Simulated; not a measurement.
# Sr on Pd(100): change of the work function, part 4 of 5

How does Sr on the top site change the work function of Pd(100) as the layer fills?

Plane-wave DFT, PBE, built-in PAW.

So far, work function, upper face (eV): step 2 (the clean slab) 5.10; step 3 (37 atoms, coverage 0.111 ML, cell 3x3) 2.58; step 4 (17 atoms, coverage 0.25 ML, cell 2x2) 2.13.

**5. Adsorbate added, k-mesh 6×6×1, coverage 0.5 ML**

System of this step: Sr/Pd(100). The cell holds 18 atoms: 16 Pd and 2 Sr. Its edges and angles: a = 5.501 Å, b = 5.501 Å, c = 27.439 Å, α = 90.0°, β = 90.0°, γ = 90.0°. Vacuum lies along c.

Another coverage, to see how the dipoles act on each other as their distance changes.

Input file input.yaml:

```yaml
crystal:
  lattice:
    - [5.5012907576, 0.0, 0.0]
    - [0.0, 5.5012907576, 0.0]
    - [0.0, 0.0, 27.4392539683]
  atoms:
    - { symbol: Pd, position: [0.25, 0.25, 0.3279972557] }
    - { symbol: Pd, position: [0.0, 0.0, 0.398881107] }
    - { symbol: Pd, position: [0.25, 0.25, 0.4719501353] }
    - { symbol: Pd, position: [0.0, 0.0, 0.544193147] }
    - { symbol: Pd, position: [0.25, 0.75, 0.3279972557] }
    - { symbol: Pd, position: [0.0, 0.5, 0.398881107] }
    - { symbol: Pd, position: [0.25, 0.75, 0.4719501353] }
    - { symbol: Pd, position: [0.0, 0.5, 0.544193147] }
    - { symbol: Pd, position: [0.75, 0.25, 0.3279972557] }
    - { symbol: Pd, position: [0.5, 0.0, 0.398881107] }
    - { symbol: Pd, position: [0.75, 0.25, 0.4719501353] }
    - { symbol: Pd, position: [0.5, 0.0, 0.544193147] }
    - { symbol: Pd, position: [0.75, 0.75, 0.3279972557] }
    - { symbol: Pd, position: [0.5, 0.5, 0.398881107] }
    - { symbol: Pd, position: [0.75, 0.75, 0.4719501353] }
    - { symbol: Pd, position: [0.5, 0.5, 0.544193147] }
    - { symbol: Sr, position: [0.0, 0.0, 0.6720027443] }
    - { symbol: Sr, position: [0.5, 0.5, 0.6720027443] }
kpoints:
  mp_grid: { grid: [6, 6, 1] }
hamiltonian:
  xc: pbe
scf:
  occupations: { method: fermi_dirac, width: 0.1 }
  convergence: { dr2_threshold: 1.0e-08 }
efield:
  axis: 3
  dipole_correction: true
  ramp_position: 0.97
  ramp_width: 0.06
relax:
  f_tol: 0.02
  max_steps: 60
  constraints: [{ sites: [0, 1, 4, 5, 8, 9, 12, 13] }]
output:
  bader: true
  dos: { projected: true, e_range: [-8, 4] }
  write_potential: true
  write_density: true
  volumetric_format: npy
```

Launch:

```bash
dft run input.yaml --threads 4 --pin off --max-ram 12288MiB --backend cpu --events-out ev --progress --plain --runs-dir out
```

Numbers of over 12 decimals in the logs are rounded to 6 here.

What it wrote:

```text
[...]
Crystal: 18 atoms, lattice volume = 830.427 Å³
Basis set: ecut = 420 eV, 16199 PW (Γ), exchange–correlation on 80×80×384 points (8 copies of the dense FFT grid, shifted against one another)
Bands: 185, of which v1, the nominal top of the filled ones, is band 154 counted from 1 (153 counted from 0)
Symmetry: 16 space group operations
[...]
2     Pd     -0.0099     0.0000
     3     Pd     -0.2673     0.0001
     4     Pd     -0.0261     0.0000
     5     Pd      0.0284     0.0000
     6     Pd     -0.0099     0.0000
     7     Pd     -0.6062     0.0000
[...]
14     Pd     -0.0099     0.0000
    15     Pd     -0.2673     0.0001
    16     Sr      0.8937     0.0001
    17     Sr      0.8937     0.0001
  estimated error of the sums over rays = 4.1e-4 e
[key lines of the parts left out:]
SCF converged after 10 iterations
Free energy (F): -118651.649165 eV
Fermi energy:    3.957073 eV
Dipole field:    D = 0.084757 V/Å  (p = 0.388970 e·Å, saw-weighted, corrected)
Work function:   Φ+ = 2.7618 eV   Φ− = 5.0875 eV
```

Elapsed: 6.6 min, on 4 threads of Intel Xeon Platinum 8375C at 2.90GHz (Ice Lake), shared host; peak memory 3.8 GiB; 25 min of CPU time.

The steps of the relaxation:

```
step  energy less that of the first step (eV)  largest force component (eV/Å)
   1                                   0.0000                          1.0121
   2                                  -0.5384                          1.1154
   3                                  -1.0476                          1.1272
   4                                  -1.5322                          0.9299
   5                                  -1.8698                          0.4920
   6                                  -2.0451                          0.1467
   7                                  -2.0509                          0.0343
   8                                  -2.0517                          0.0157
```

The run keeps the 16 symmetry operations that it works with, so distortions that break them were not tested.

The atoms that moved most (Å):

```
atom     dx     dy      dz  length
Sr18  0.000  0.000  -1.017   1.017
Sr17  0.000  0.000  -1.017   1.017
 Pd8  0.000  0.000   0.385   0.385
Pd12  0.000  0.000   0.385   0.385
Pd16  0.000  0.000  -0.105   0.105
 Pd4  0.000  0.000  -0.105   0.105
Pd11  0.000  0.000   0.011   0.011
Pd15  0.000  0.000   0.011   0.011
```

Running mean over 1.945 Å of the planar mean; the ramp of the sawtooth is left out. The electron's electrostatic potential energy less the Fermi level by z:

```
z (Å)  electron's electrostatic potential energy less the Fermi level (eV)
  3.5                                                                 5.09
  4.0                                                                 5.09
  4.5                                                                 5.09
  5.0                                                                 5.08
  5.5                                                                 5.08
  6.0                                                                 5.05
  6.5                                                                 4.94
  7.0                                                                 4.52
  7.5                                                                 2.69
  8.0                                                                -1.68
  8.5                                                                -6.18
  9.0                                                                -8.08
  9.5                                                                -8.39
 10.0                                                                -8.44
 10.5                                                                -8.47
 11.0                                                                -8.44
 11.5                                                                -8.08
 12.0                                                                -7.86
 12.5                                                                -8.16
 13.0                                                                -8.40
 13.5                                                                -7.88
 14.0                                                                -6.95
 14.5                                                                -7.06
 15.0                                                                -7.74
 15.5                                                                -6.97
 16.0                                                                -5.14
 16.5                                                                -5.41
 17.0                                                                -7.24
 17.5                                                                -8.01
 18.0                                                                -6.84
 18.5                                                                -3.01
 19.0                                                                0.329
 19.5                                                                 1.67
 20.0                                                                 2.27
 20.5                                                                 2.54
 21.0                                                                 2.67
 21.5                                                                 2.72
 22.0                                                                 2.75
 22.5                                                                 2.76
 23.0                                                                 2.76
 23.5                                                                 2.76
 24.0                                                                 2.76
```

The relaxation took 8 steps and lowered the energy by 2.1 eV; the largest force on the free atoms ends at 0.016 eV/Å.

The covered face has 2.76 eV, -2.34 eV against the clean one; the bare back face has moved by -0.01 eV, a measure of how thin the slab is.

**6. Work function against coverage**

This step: plane-wave DFT, PBE, built-in PAW; work function against coverage.

The runs are now put side by side.

This step gave:

```yaml
work_function_of_the_clean_face: 5.104 eV
largest_change_of_the_work_function: -2.970 eV
```

Work function of the covered face against coverage:

```
coverage (adsorbates/nm²)  work function of the covered face (eV)
                     0.00                                    5.10
                     1.47                                    2.58
                     3.30                                    2.13
                     6.61                                    2.76
```

The dipole per adsorbate comes from the change of the cell's dipole. Coverage, by row:

```
coverage (1/nm²)  coverage (ML)  work function (eV)  change (eV)  dipole per adsorbate, positive end outwards (debye)  mean height of the added atoms over the highest substrate atom (Å)
           1.468         0.1111               2.584        -2.52                                                4.553                                                               2.216
           3.304           0.25               2.134        -2.97                                                2.381                                                               2.187
           6.608            0.5               2.762       -2.343                                                0.935                                                               2.105
```

**7. The slab at 0.25 ML, atoms frozen**

This step: plane-wave DFT, PBE, built-in PAW.

System of this step: Sr/Pd(100). The cell holds 17 atoms: 16 Pd and 1 Sr. Cell: a = 5.501 Å, b = 5.501 Å, c = 27.439 Å, α = 90.0°, β = 90.0°, γ = 90.0°. Vacuum lies along c.

To see where the charge goes, the covered slab, the bare substrate and the adsorbate layer are each run at the same frozen positions and on the same grid.

Input file input.yaml:

```yaml
crystal:
  lattice:
    - [5.5012907576, 0.0, 0.0]
    - [0.0, 5.5012907576, 0.0]
    - [0.0, 0.0, 27.4392539683]
  atoms:
    - { symbol: Pd, position: [0.25, 0.25, 0.3279972557] }
    - { symbol: Pd, position: [0.0, 0.0, 0.398881107] }
    - { symbol: Pd, position: [0.2547046846, 0.2547046846, 0.4724133937] }
    - { symbol: Pd, position: [0.0, 0.0, 0.5373344251] }
    - { symbol: Pd, position: [0.25, 0.75, 0.3279972557] }
    - { symbol: Pd, position: [0.0, 0.5, 0.398881107] }
    - { symbol: Pd, position: [0.2547046846, 0.7452953154, 0.4724133937] }
    - { symbol: Pd, position: [0.0, 0.5, 0.5500503092] }
    - { symbol: Pd, position: [0.75, 0.25, 0.3279972557] }
    - { symbol: Pd, position: [0.5, 0.0, 0.398881107] }
    - { symbol: Pd, position: [0.7452953154, 0.2547046846, 0.4724133937] }
    - { symbol: Pd, position: [0.5, 0.0, 0.5500503092] }
    - { symbol: Pd, position: [0.75, 0.75, 0.3279972557] }
    - { symbol: Pd, position: [0.5, 0.5, 0.398881107] }
    - { symbol: Pd, position: [0.7452953154, 0.7452953154, 0.4724133937] }
    - { symbol: Pd, position: [0.5, 0.5, 0.5484019702] }
    - { symbol: Sr, position: [0.0, 0.0, 0.6297709748] }
kpoints:
  mp_grid: { grid: [6, 6, 1] }
hamiltonian:
  xc: pbe
scf:
  occupations: { method: fermi_dirac, width: 0.1 }
  convergence: { dr2_threshold: 1.0e-08 }
efield:
  axis: 3
  dipole_correction: true
  ramp_position: 0.97
  ramp_width: 0.06
output:
  write_potential: true
  write_density: true
  volumetric_format: npy
```

What it wrote:

```text
[...]
Crystal: 17 atoms, lattice volume = 830.427 Å³
Basis set: ecut = 420 eV, 16199 PW (Γ)
Bands: 179, of which v1, the nominal top of the filled ones, is band 149 counted from 1 (148 counted from 0)
Symmetry: 8 space group operations
[...]
k-points: 10 of 36
[...]
SCF iter   1: F=—  HF=-115106.430400 eV  |F-HF|=—  |Δ(HF+E_count)|=         —  Δρ=6.79e-3  dr2=3.09e0  ethr=1.77e-3  p=0.525 e·Å  D=1.14e-1 V/Å  ΔV_dip=-3.14 eV  dr2_dipole=3.81e-1  V_vac-E_F(+/−)=1.71/4.85 eV  ⟨swp⟩=9.5  Hψ=8587  notcnv=0  defer=32
[...]
SCF iter  13: F=-115106.323489 eV  HF=-115106.323489 eV  |F-HF|=4.55e-9  |Δ(HF+E_count)|=   1.49e-8  Δρ=5.03e-7  dr2=7.54e-9  ethr=3.36e-12  p=0.495 e·Å  D=1.08e-1 V/Å  ΔV_dip=-2.96 eV  dr2_dipole=1.57e-11  V_vac-E_F(+/−)=2.13/5.09 eV  ⟨swp⟩=16.4  Hψ=6721  notcnv=0
SCF 1 converged in 13 iterations: F = -115106.323489 eV  dr2 = 7.54e-9
[...]
SCF converged after 13 iterations
Free energy (F): -115106.323489 eV
[...]
Internal energy: -115105.352015 eV  (E = F + TS)
E sigma→0 (E₀):  -115105.837752 eV
Entropy (-TS):   -0.971474 eV (-57.146 meV/atom)
Fermi energy:    3.624209 eV
Dipole field:    D = 0.107876 V/Å  (p = 0.495067 e·Å, saw-weighted, corrected)
Work function:   Φ+ = 2.1347 eV   Φ− = 5.0948 eV
[...]
--- Band table (eV; the first three rows and the last of 10) ---
  k-point 0: bands = [... 145 lower, 3.6176, 3.6789, 3.6789, 3.9888, 4.0210, 4.1218, 4.2694, 4.5497, ... 26 higher]
  k-point 1: bands = [... 145 lower, 3.5416, 3.7245, 3.7549, 3.7894, 3.8021, 3.9430, 4.0384, 4.0449, ... 26 higher]
  k-point 2: bands = [... 145 lower, 3.4585, 3.4904, 3.5050, 3.5549, 3.5953, 3.6780, 3.7267, 3.7637, ... 26 higher]
  k-point 9: bands = [... 145 lower, 3.0197, 3.0197, 3.0257, 3.5428, 3.5434, 3.5951, 3.5951, 4.0654, ... 26 higher]
```

Wall time 54 s (4 threads); peak memory 3.5 GiB.

Numbers from this step:

- energy at zero smearing: -115105.8378 eV
- work function, upper face: 2.135 eV
- work function, lower face: 5.095 eV
- dipole along the normal: 0.4951 e·Å
- step between the vacuum levels: -2.960 eV

The work function of the upper face is 2.13 eV.

**8. The substrate of the 0.25 ML cell alone**

System of this step: Sr/Pd(100), substrate alone, atoms held. The cell holds 16 atoms: 16 Pd. Its edges and angles: a = 5.501 Å, b = 5.501 Å, c = 27.439 Å, α = 90.0°, β = 90.0°, γ = 90.0°. Vacuum lies along c.

The second part, atoms unmoved.

input.yaml: that of step 7 with these lines changed.

```diff
@@ -22,3 +22,2 @@
     - { symbol: Pd, position: [0.5, 0.5, 0.5484019702] }
-    - { symbol: Sr, position: [0.0, 0.0, 0.6297709748] }
 kpoints:
```

What it wrote:

```text
[...]
Crystal: 16 atoms, lattice volume = 830.427 Å³
Basis set: ecut = 420 eV, 16199 PW (Γ)
Bands: 173, of which v1, the nominal top of the filled ones, is band 144 counted from 1 (143 counted from 0)
Symmetry: 8 space group operations
[...]
k-points: 10 of 36
[...]
SCF iter   1: F=—  HF=-111560.272830 eV  |F-HF|=—  |Δ(HF+E_count)|=         —  Δρ=7.35e-3  dr2=2.62e0  ethr=1.77e-3  p=0.001 e·Å  D=2.50e-4 V/Å  ΔV_dip=-0.01 eV  dr2_dipole=6.48e-2  V_vac-E_F(+/−)=4.84/4.84 eV  ⟨swp⟩=7.3  Hψ=7382  notcnv=0  defer=64
[...]
SCF iter  13: F=-111560.169810 eV  HF=-111560.169810 eV  |F-HF|=3.78e-10  |Δ(HF+E_count)|=   7.07e-9  Δρ=4.77e-7  dr2=3.49e-9  ethr=3.47e-12  p=0.001 e·Å  D=1.41e-4 V/Å  ΔV_dip=-0.00 eV  dr2_dipole=2.58e-11  V_vac-E_F(+/−)=5.09/5.10 eV  ⟨swp⟩=21.6  Hψ=6779  notcnv=0
the search or the solves at the SCF's close seem to have found levels that the self-consistency loop had missed (the run counts 1). By its estimate they hold under 1e-12 electrons; where the run keeps them, the occupations were computed again with them
SCF 1 converged in 13 iterations: F = -111560.169810 eV  dr2 = 3.49e-9
[...]
SCF converged after 13 iterations
Free energy (F): -111560.169810 eV
[...]
Internal energy: -111559.139393 eV  (E = F + TS)
E sigma→0 (E₀):  -111559.654602 eV
Entropy (-TS):   -1.030417 eV (-64.401 meV/atom)
Fermi energy:    1.984811 eV
Dipole field:    D = 0.000145 V/Å  (p = 0.000664 e·Å, saw-weighted, corrected)
Work function:   Φ+ = 5.0919 eV   Φ− = 5.0959 eV
[...]
--- Band table (eV; the first three rows and the last of 10) ---
  k-point 0: bands = [... 140 lower, 2.0100, 2.0645, 2.0645, 2.3301, 2.3745, 2.6208, 2.6305, 3.0752, ... 25 higher]
  k-point 1: bands = [... 140 lower, 1.8892, 1.9291, 2.1081, 2.1172, 2.1564, 2.4069, 2.4101, 2.5392, ... 25 higher]
  k-point 2: bands = [... 140 lower, 1.8626, 1.8765, 1.8979, 1.9314, 1.9639, 2.0920, 2.0965, 2.1283, ... 25 higher]
  k-point 9: bands = [... 140 lower, 1.3915, 1.5281, 1.5281, 1.5380, 1.9116, 1.9231, 2.0224, 2.0224, ... 25 higher]
```

The job ended after 53 s (4 threads; peak memory 3.4 GiB).

Numbers from this step:

* energy at zero smearing: -111559.6546 eV
* work function, upper face: 5.092 eV
* dipole along the normal: 6.64e-4 e·Å

The work function of the upper face is 5.09 eV.

**9. The adsorbate layer of the 0.25 ML cell alone**

System of this step: Sr/Pd(100), adsorbate layer alone, atoms held. The cell holds 1 atom: 1 Sr. Its edges and angles: a = 5.501 Å, b = 5.501 Å, c = 27.439 Å, α = 90.0°, β = 90.0°, γ = 90.0°. Vacuum lies along c.

The third part; a free layer of atoms may carry a moment, so spin is on.

input.yaml, the sections that differ from step 8:

```yaml
crystal:
  lattice:
    - [5.5012907576, 0.0, 0.0]
    - [0.0, 5.5012907576, 0.0]
    - [0.0, 0.0, 27.4392539683]
  atoms:
    - { symbol: Sr, position: [0.0, 0.0, 0.6297709748], spin: 1.0 }
magnetization:
  spin_polarized: true
# kpoints, hamiltonian, scf, efield, output: as in step 8
```

What it wrote:

```text
[...]
Crystal: 1 atoms, lattice volume = 830.427 Å³
Basis set: ecut = 420 eV, 16199 PW (Γ)
Bands: 10, of which v1, the nominal top of the filled ones, is band 5 counted from 1 (4 counted from 0)
Symmetry: 8 space group operations
k-points: 10 of 36
[...]
Starting moments: Σ|m| = 1 μB on 1 of 1 site
[...]
SCF iter   1: F=—  HF=-3542.724647 eV  |F-HF|=—  |Δ(HF+E_count)|=         —  Δρ=6.01e-3 (↑6.01e-3 ↓5.74e-3)  dr2=4.16e-2  dr2_m=2.61e-1  M=0.058 μB ∫|m|=0.062 μB  β_m=0.30  ethr=3.35e-4  p=0.000 e·Å  D=2.08e-9 V/Å  ΔV_dip=-0.00 eV  dr2_dipole=2.72e-12  V_vac-E_F(+/−)=2.67/2.67 eV  ⟨swp⟩=1.8  Hψ=2865  notcnv=0
[...]
spin=Collinear: Resta preconditioning applied to the charge; magnetization (m = ρ↑ − ρ↓) channel mixes plain (no charge-response kernel on spin).
SCF iter   2: F=—  HF=-3542.804169 eV  |F-HF|=—  |Δ(HF+E_count)|=   7.95e-2  Δρ=4.23e-3 (↑4.23e-3 ↓4.10e-3)  dr2=2.20e-2  dr2_m=1.31e-1  M=0.043 μB ∫|m|=0.046 μB  β_m=0.30  ethr=1.03e-4  p=0.000 e·Å  D=2.86e-7 V/Å  ΔV_dip=-0.00 eV  dr2_dipole=1.01e-12  V_vac-E_F(+/−)=2.65/2.65 eV  ⟨swp⟩=2.4  Hψ=265  notcnv=0  κ⁻¹=1.0e0(r=1)
[...]
SCF iter   7: F=—  HF=-3542.883135 eV  |F-HF|=—  |Δ(HF+E_count)|=   2.51e-3  Δρ=7.46e-4 (↑7.44e-4 ↓7.46e-4)  dr2=1.05e-6  dr2_m=4.22e-3  M=0.011 μB ∫|m|=0.011 μB  β_m=0.32  ethr=2.04e-9  p=0.000 e·Å  D=2.95e-7 V/Å  ΔV_dip=-0.00 eV  dr2_dipole=1.49e-12  V_vac-E_F(+/−)=2.59/2.59 eV  ⟨swp⟩=3.9  Hψ=509  notcnv=0
[...]
spin-set hold released at iteration 7 (site moments contracting): the magnetisation degrees of freedom join the quasi-Newton model from the next iteration; the mixer history was flushed
SCF iter   8: F=—  HF=-3542.884490 eV  |F-HF|=—  |Δ(HF+E_count)|=   1.36e-3  Δρ=5.12e-4 (↑5.11e-4 ↓5.12e-4)  dr2=5.82e-7  dr2_m=1.99e-3  M=0.008 μB ∫|m|=0.008 μB  β_m=0.46  ethr=2.04e-9  p=0.000 e·Å  D=1.48e-7 V/Å  ΔV_dip=-0.00 eV  dr2_dipole=5.56e-15  V_vac-E_F(+/−)=2.59/2.59 eV  ⟨swp⟩=3.2  Hψ=488  notcnv=0  κ⁻¹=1.0e0(r=1)
density mixer auto → broyden: gapped, with many states about μ (density of states about μ 1.00 of a free-electron gas's, 30 screened modes)
SCF iter   9: F=—  HF=-3542.885712 eV  |F-HF|=—  |Δ(HF+E_count)|=   1.22e-3  Δρ=8.45e-6 (↑8.45e-6 ↓8.09e-6)  dr2=3.10e-8  dr2_m=5.18e-7  M=0.002 μB ∫|m|=0.002 μB  β_m=0.53  ethr=1.43e-9  p=0.000 e·Å  D=1.16e-7 V/Å  ΔV_dip=-0.00 eV  dr2_dipole=2.05e-14  V_vac-E_F(+/−)=2.59/2.59 eV  ⟨swp⟩=5.0  Hψ=618  notcnv=0  κ⁻¹=1.8e-5(r=2)
[...]
SCF iter  14: F=-3542.885716 eV  HF=-3542.885716 eV  |F-HF|=1.25e-10  |Δ(HF+E_count)|=   1.48e-9  Δρ=3.75e-8 (↑3.07e-8 ↓3.75e-8)  dr2=1.66e-11  dr2_m=7.29e-12  M=0.000 μB ∫|m|=0.000 μB  ethr=1.00e-12  p=0.000 e·Å  D=1.29e-7 V/Å  ΔV_dip=-0.00 eV  dr2_dipole=2.47e-15  V_vac-E_F(+/−)=2.59/2.59 eV  ⟨swp⟩=3.8  Hψ=504  notcnv=0
SCF 1 converged in 14 iterations: F = -3542.885716 eV  dr2 = 1.66e-11
[...]
WARN: the starting moments were not kept: the SCF closed with an absolute magnetisation of 3.4e-5 μB, where they sum to 1 μB in size (1 site). That is at most 0.1 of that sum. Measured as dr2_m measures the in/out step, that magnetisation stands 2.6e-11 eV from none, at or under the dr2_threshold of 1.0e-8 eV: it is no larger than a step whose dr2_m would equal this threshold. The system may hold no moment; this SCF  [...]
[...]
this state was not tested for a lower state beside it, because the mixer in use, unlike msr1, does not test its closes by its own steps (another_mixer; see scf.mixing.algorithm and scf.lower_state_search)
SCF converged after 14 iterations
Magnetization: 0.0000 μB (5.0000 up, 5.0000 down)
Absolute magnetization: 0.0000 μB (∫|ρ↑−ρ↓|, with the PAW one-centre terms)
[...]
Per-site moments (μB) at R_I (Å): [(1.1247549242463097e-6, 2.269282)]
Free energy (F): -3542.885716 eV
[...]
Internal energy: -3542.859093 eV  (E = F + TS)
E sigma→0 (E₀):  -3542.872405 eV
Entropy (-TS):   -0.026623 eV (-26.623 meV/atom)
Fermi energy:    -1.974803 eV
Dipole field:    D = 0.000000 V/Å  (p = 0.000001 e·Å, saw-weighted, corrected)
Work function:   Φ+ = 2.5875 eV   Φ− = 2.5875 eV
[...]
--- Band table (eV; the first three rows and the last of 20) ---
[...]
```

Wall time 11 s (4 threads); peak memory 0.99 GiB; 39 s of CPU time.

Numbers from this step:

```
energy at zero smearing   : -3542.8724 eV
work function, upper face : 2.587 eV
dipole along the normal   : 7.42e-7 e·Å
```

At this spacing and smearing the free layer keeps no moment.

(Part 4 of 5 ends here.)

[Logs are printed without paths, hosts, clocks, repeated set-up lines and the standing remarks that a program may print on its own settings, such as how far it seeks lower states.]

[Hosts, paths, dates, database ids (printed as entryN), source tags and the programs' standing remarks are cut or masked in the printed files.]

[Maps of the electrostatic potential energy from the program leave out the sawtooth potential of an applied field or a dipole correction, so their vacuum need not be flat; planar profiles and work functions include it.]
